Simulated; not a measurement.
# Calculated records

```xyz
2
Lattice="3.254 0.000 0.000 -1.627 2.818 0.000 0.000 0.000 19.246" Properties=species:S:1:pos:R:3 subject="Blue phosphorene monolayer in a perpendicular field" method="plane-wave DFT, PBE-D3(BJ), built-in PAW (set soft_1); PAW set soft_1 (and 1 further level or step)" program="unnamed code" settings_of_one_run="cutoff 420 eV, 18×18×1 k-mesh, smearing width 0.02585 eV, 1 layers, stack blue phosphorene monolayer, PAW set soft 1" cost="4 runs, 21 s in all on 2 threads of Arm Neoverse V2, shared host (the runs of this entry)" notes="The program’s warnings: xc potential rough in thin density. Semilocal functionals give gaps that are too small, and excitons are not included." gap_without_field="1.97 eV" ionisation_energy_upper_face="6.19 eV" electron_affinity_upper_face="4.22 eV" equivalent_conductor_thickness_atoms_held="3.76 Å"
P     1.627    0.939    9.000
P     0.000    1.879   10.246
```

```xyz
7
Lattice="2.997 0.000 0.000 -1.498 2.595 0.000 0.000 0.000 25.456" Properties=species:S:1:pos:R:3 subject="MoGe2N4 monolayer in a perpendicular field" method="plane-wave DFT, PBE-D3(BJ), built-in PAW (set soft_1); PAW set soft_1 (and 1 further level or step)" program="unnamed code" settings_of_one_run="cutoff 420 eV, 18×18×1 k-mesh, smearing width 0.02585 eV, 1 layers, stack MoGe2N4 monolayer, PAW set soft 1" cost="4 runs, 3.3 min in all on 2 threads of Arm Neoverse V2, shared host (the runs of this entry)" notes="The program’s warnings: xc potential rough in thin density. Semilocal functionals give gaps that are too small, and excitons are not included. Spin-orbit coupling is left out, which matters for the bands of elements this heavy. The outer anions sit over the metal atoms, one of several polytypes of such layers and not the lowest for every compound." gap_without_field="1.23 eV" ionisation_energy_upper_face="5.67 eV" electron_affinity_upper_face="4.45 eV" equivalent_conductor_thickness_atoms_held="8.32 Å"
N     0.000    0.000    9.000
Ge    0.000    1.730    9.639
N     0.000    1.730   11.514
Mo    0.000    0.000   12.728
N     0.000    1.730   13.942
Ge    0.000    1.730   15.818
N     0.000    0.000   16.456
```

```xyz
3
Lattice="3.160 0.000 0.000 -1.580 2.736 0.000 0.000 0.000 21.152" Properties=species:S:1:pos:R:3 subject="2H-WS2 monolayer in a perpendicular field" method="plane-wave DFT, PBE-D3(BJ), built-in PAW (set soft_1); PAW set soft_1 (and 1 further level or step)" program="unnamed code" settings_of_one_run="cutoff 420 eV, 18×18×1 k-mesh, smearing width 0.02585 eV, 1 layers, stack 2H-WS2 monolayer, PAW set soft 1" cost="4 runs, 53 s in all on 2 threads of Arm Neoverse V2, shared host (the runs of this entry)" notes="The program’s warnings: xc potential rough in thin density. Semilocal functionals give gaps that are too small, and excitons are not included. Spin-orbit coupling is left out, which matters for the bands of elements this heavy." gap_without_field="1.92 eV" ionisation_energy_upper_face="5.69 eV" electron_affinity_upper_face="3.76 eV" equivalent_conductor_thickness_atoms_held="5.11 Å"
S     0.000    1.824    9.000
W     0.000    0.000   10.576
S     0.000    1.824   12.152
```

```xyz
3
Lattice="4.016 0.000 0.000 -2.008 3.478 0.000 0.000 0.000 21.218" Properties=species:S:1:pos:R:3 subject="1T-BiSCl monolayer in a perpendicular field" method="plane-wave DFT, PBE-D3(BJ), built-in PAW (set soft_1); PAW set soft_1 (and 1 further level or step)" program="unnamed code" settings_of_one_run="cutoff 420 eV, 12×12×1 k-mesh, smearing width 0.02585 eV, 1 layers, stack 1T-BiSCl monolayer, PAW set soft 1" cost="4 runs, 84 s in all on 2 threads of Arm Neoverse V2, shared host (the runs of this entry)" notes="The program’s warnings: xc potential rough in thin density. Semilocal functionals give gaps that are too small, and excitons are not included. Spin-orbit coupling is left out, which matters for the bands of elements this heavy." gap_without_field="1.87 eV" ionisation_energy_upper_face="6.70 eV" electron_affinity_upper_face="4.82 eV" step_between_the_vacuum_levels="-0.285 eV" equivalent_conductor_thickness_atoms_held="4.68 Å"
Cl    2.008    1.159    9.000
Bi    0.000    0.000   10.775
S     0.000    2.318   12.218
```

[Logs are printed without paths, hosts, clocks, repeated set-up lines and the standing remarks that a program may print on its own settings, such as how far it seeks lower states.]

[Hosts, paths, dates, database ids (printed as entryN), source tags and the programs' standing remarks are cut or masked in the printed files.]

[Maps of the electrostatic potential energy from the program leave out the sawtooth potential of an applied field or a dipole correction, so their vacuum need not be flat; planar profiles and work functions include it.]
